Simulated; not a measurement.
# Pt(111) slab: 4f core-level shift between outer and middle layer, and attenuation of the deeper line

I want to know whether the ground-state potential alone can tell a surface Pt atom from a deeper one in a 4f spectrum. The surface component is the one that responds when something adsorbs on the metal, so its position and weight matter for reading spectra of Pt catalysts. I have total-energy binding energies with a screened core hole, and this estimate is to check them for sense.

The slab has five atoms in the cell. Equivalent (111) layers hold equal numbers of atoms, so five atoms in several layers means one atom per layer. The deeper site, two layer spacings down, is the middle layer.

| quantity | symbol | value | unit | origin |
| --- | --- | --- | --- | --- |
| electrostatic potential at the outer Pt nucleus, from the cell's mean (own nucleus left out) | $\phi_o$ | −15979.905 | V | computed [1] |
| the same at the deeper Pt nucleus | $\phi_d$ | −15979.435 | V | computed [1] |
| 4f binding energy of the deeper site from the Fermi level, total-energy difference with a screened core hole (centre of gravity) | $B_d$ | 71.750 | eV | computed [1] |
| the same for the outer site | $B_o$ | 71.193 | eV | computed [1] |
| depth of the outer site below the outermost atom | $z_o$ | 0 | Å | from the cell |
| depth of the deeper site | $z_d$ | 4.61 | Å | from the cell |
| work function | $\Phi$ | 5.72 | eV | computed [1] |
| valence-electron density (outer electrons over the area times the thickness of the slab plus 2 Å) | $n$ | 0.669 | 1/Å³ | from the cell |
| photon energy | $h\nu$ | 870 | eV | chosen condition |
| emission angle from the normal | $\theta$ | 0 | deg | chosen condition |

[1] Computed: unnamed code, DFT, PBE, plane-wave PAW, JTH files, scalar-relativistic.

Constants: $\hbar^2/2m_0$ = 3.81 eV Å²; $e^2/4\pi\varepsilon_0$ = 14.4 eV Å; $a_B$ = 0.52918 Å.

## The shift without a core hole

The 4f orbital is compact. To first order, a change $\Delta\phi(\mathbf r)$ of the potential moves its level by the average of $-e\,\Delta\phi$ over the orbital. I replace that average by the value at the nucleus, which treats the orbital as a point:

$$\Delta\varepsilon=-e\,\Delta\phi .$$

The binding energy is counted downward from the common Fermi level, so it changes by $+e\,\Delta\phi$. The cell's mean potential, to which both values refer, drops out:

$$\Delta_i=e(\phi_o-\phi_d)=-15979.905-(-15979.435)=-0.470\ \text{eV}.$$

The potential at the outer nucleus is more negative, so its 4f electrons are bound less tightly.

## The shift with the hole screened

Photoemission measures $E(N-1,\text{hole screened})-E(N)$, here with electron energies counted from the Fermi level. Relaxation of the other electrons lowers this by an energy $R$ at each site. Only the difference of $R$ between the sites enters the shift:

$$\Delta_f=B_o-B_d=71.193-71.750=-0.557\ \text{eV},$$

$$\Delta_f-\Delta_i=-(R_o-R_d)=-0.557-(-0.470)=-0.087\ \text{eV}.$$

The 4f line is really a spin-orbit doublet. The binding energies are its centre of gravity, and I take both members to shift together.

## Attenuation of the deeper line

For photons of 870 eV, the electron from the deeper site leaves the solid with

$$E_{kin}=h\nu-B_d-\Phi=870-71.750-5.72=792.5\ \text{eV}.$$

For the losses on the way out I treat all outer electrons, the 5d ones included, as a uniform free gas. This is crude for Pt, but it gives a definite Fermi energy and plasma energy:

$$E_F=\frac{\hbar^2}{2m_0}(3\pi^2n)^{2/3}=3.81\times(19.81)^{2/3}=27.9\ \text{eV},$$

$$\hbar\omega_p=\sqrt{8\pi n\,\frac{e^2}{4\pi\varepsilon_0}\,\frac{\hbar^2}{2m_0}}=\sqrt{16.81\times14.4\times3.81}=30.4\ \text{eV}.$$

Counted from the bottom of the band, the electron's energy is

$$E=E_{kin}+\Phi+E_F=792.5+5.72+27.9=826.1\ \text{eV}.$$

A fast electron emits plasmons with wave numbers from $q_{min}=\omega_p/v$, set by energy conservation, to about $q_c=\omega_p/v_F$, where the plasmon decays into electron-hole pairs. Each interval $dq/q$ contributes equally, which gives the logarithm in

$$\frac1\lambda=\frac{\hbar\omega_p}{2a_BE}\ln\frac{q_c}{q_{min}},\qquad \frac{q_c}{q_{min}}=\frac{v}{v_F}=\sqrt{\frac{E}{E_F}}=5.441 .$$

With $\ln 5.441=1.694$,

$$\lambda=\frac{2\times0.52918\times826.1}{30.4\times1.694}=17\ \text{Å}.$$

At normal emission $\cos\theta=1$, and the intensity per atom relative to the outer site is

$$\frac{I_d}{I_o}=\exp\left(-\frac{z_d-z_o}{\lambda\cos\theta}\right)=\exp\left(-\frac{4.61}{17}\right)=0.76 .$$

| quantity | this estimate | held against | unit | estimate less reference |
| --- | --- | --- | --- | --- |
| initial-state shift, against the total-energy (screened-hole) shift | −0.470 | −0.557 (a) | eV | +0.0870 |

(a) Full calculation, as in [1].

## What I make of the difference

The ground-state potential gives the right sign and about five sixths of the total-energy shift. Both numbers come from PBE, so their agreement tests the point-orbital, unrelaxed picture and not the functional.

Read literally, the remaining 0.087 eV says that the outer site screens its hole slightly better. I would not lean on that reading, for two reasons.

- **The repeated hole.** With one atom per layer, a hole in the cell is a hole on every atom of that layer. The reference therefore describes a fully core-ionised sheet, not one ionised atom in a normal metal. The interaction between neighbouring holes need not cancel between two layers, and a laterally larger cell would be needed to size what is left. The full calculation does show that the leftover is not a mark of the surface: between the outer layer and the next one it is only about 0.01 eV, and practically all of it arises between that second layer and the middle one.
- **The size of the 4f orbital.** Valence charge that penetrates inside the orbital acts fully on the nucleus but less on the 4f electron. If the outer atom simply has more such charge, $\Delta_i$ is too large in magnitude and the true relaxation part is larger than 0.087 eV. The sign is argued under that assumption; a size of a few hundredths of an eV is my guess.

The residual force of 0.32 eV/Å shows that the layer spacings are not fully settled. That limits either shift as a prediction for a real surface.

The attenuation has no reference. Electron-hole pairs and d-band transitions add losses, so I expect the true $\lambda$ to be shorter. If it were shorter by a third, the intensity ratio would fall to roughly two thirds. The free-gas $E_F$ matters less: through the logarithm $\lambda$ varies roughly as $E_F^{0.3}$, so halving $E_F$ shortens it by about a fifth.

So the ground-state potential alone does tell the two atoms apart: it gives an initial-state shift of −0.470 eV, with a further −0.087 eV in the screened-hole calculation whose assignment to screening is uncertain. The deeper atom keeps about three quarters of its intensity, probably somewhat less. A measured bulk line sums over all deeper layers, so this ratio per atom is not the ratio of the bulk and surface peaks.

## Where the formulas hold

The potential shift works for atoms of one element in a metal, where the hole is screened quickly and almost equally at both sites. In small supported clusters or insulators, the relaxation difference and the charge left behind can take over.

The plasmon formula needs an electron much faster than $v_F$, with energy well above $\hbar\omega_p$. Near or below the plasma energy, electron-hole pairs and band structure control the escape depth; at tens of keV, relativistic kinematics enters. The simple exponential also fails at grazing emission, where elastic scattering lengthens and bends the paths, and in a single crystal diffraction modulates it at any angle. Temperature mainly broadens the lines and weakens that diffraction, as long as the surface keeps its structure.

Measured cost of this study's runs, whether or not they are used above (PBE, Pt, 5 atoms, k-mesh 18×18×1), all on 4 threads of Arm Neoverse V1, shared host:

| run | cutoff | wall time |
| --- | --- | --- |
| relaxation of atoms | 300 eV | 17 s |
| relaxation of atoms | 650 eV | 35 s |
| relaxation of atoms | 420 eV | 21 s |
| relaxation of atoms | 750 eV | 38 s |
| SCF, core-level binding energies and fields at the nuclei | 750 eV | 67 s |
